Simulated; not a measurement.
# Na3Y (built on the sites of a database entry of Li3Bi), mode at q = (0, -0.5, -0.5) of 14.7i cm⁻¹, pattern of space group no. 11: energy from the parent against largest atomic shift, fitted and tested on a withheld row

System: Na3Y (built on the sites of a database entry of Li3Bi), mode at q = (0, -0.5, -0.5) of 14.7i cm⁻¹, pattern of space group no. 11, 6 Na and 2 Y in the cell. Cell as run: a = 5.740, b = 5.740, c = 8.118 Å, angles 90.0, 90.0, 90.0°, 8 atoms. From the study “What Na3Y (built on the sites of a database entry of Li3Bi) distorts into”.

Method: DFT PBEsol, scalar-relativistic, plane waves, PAW. Settings shared by all rows: cutoff 420 eV, Methfessel-Paxton occupations, smearing width 0.15 eV. How so shallow a well moves with the k mesh was not tested. Each path keeps the symmetry of its pattern, so a lower phase may lie along a pattern not tried. The starting cell was built on a prototype and not taken from a measurement, so the phase need not exist.

Computed values, one withheld:

```tsv
largest atomic shift (Å)	energy from the parent (meV/atom)
0	0.000
0.04	-0.017
0.08	-0.059
0.14	-0.116
0.22	0.071
0.32	1.584
0.45	?
```

**Question.** Choose a law, fit it, and give the withheld energy from the parent (largest atomic shift = 0.45 Å).

**Law.** Measured from the parent, where it is zero, the energy is expanded in even powers of the amplitude, as for a mode whose two signs are alike. In symbols, E = c2 u² + c4 u⁴ + c6 u⁶, with energy from the parent in meV/atom.

**Fit.** Least squares on 5 rows gives c2 = -10.8952, c4 = 253.561 and c6 = 38.0802.

```tsv
largest atomic shift (Å)	computed	fit	computed − fit
0.04	-0.017	-0.0168	-0.0002
0.08	-0.059	-0.0593	0.0003
0.14	-0.116	-0.1159	-0.0001
0.22	0.071	0.0710	0.0000
0.32	1.584	1.5840	0.0000
```

The quadratic term is negative, so the parent is unstable along this mode; the fit's minimum lies at u = 0.146 Å, 0.117 meV/atom down.

**Prediction.** At largest atomic shift = 0.45 Å the law predicts 8.5075 meV/atom. The computed value is 8.521 meV/atom, 0.0135 above the prediction (0.2 % of it). The row lies beyond the fitted rows, so this is an extrapolation. The miss is 71 times the rms residual of the fit, 0.0002.

Measured cost of this study's runs, whether or not they are used above (PBEsol, Na3Y, cutoff 420 eV), all on 4 threads of Arm Neoverse V1, shared host:

| run | atoms | k-mesh | q-mesh | runs | wall time |
| --- | --- | --- | --- | --- | --- |
| SCF | 4 | 4×4×4 | – | 1 | 0.58 s |
| cell relaxation | 4 | 8×8×8 | – | 2 | 3.8 to 5.3 s each |
| SCF | 4 | 8×8×8 | – | 1 | 2.6 s |
| DFPT phonons | 4 | 8×8×8 | – | 1 | 20 s |
| DFPT phonons | 4 | 8×8×8 | 2×2×2 | 1 | 1.7 min |
| SCF | 8 | 6×6×4 | – | 22 | 4 to 8.9 s each |
| cell relaxation | 8 | 6×6×4 | – | 2 | 2 to 3.5 min each |
| cell relaxation | 8 | 6×6×6 | – | 1 | 91 s |
| DFPT phonons | 8 | 6×6×6 | – | 1 | 4.8 min |
| cell relaxation | 4 | 10×10×10 | – | 1 | 20 s |
| DFPT phonons | 4 | 10×10×10 | – | 1 | 2.1 min |

[Logs are printed without paths, hosts, clocks, repeated set-up lines and the standing remarks that a program may print on its own settings, such as how far it seeks lower states.]

[Hosts, paths, dates, database ids (printed as entryN), source tags and the programs' standing remarks are cut or masked in the printed files.]
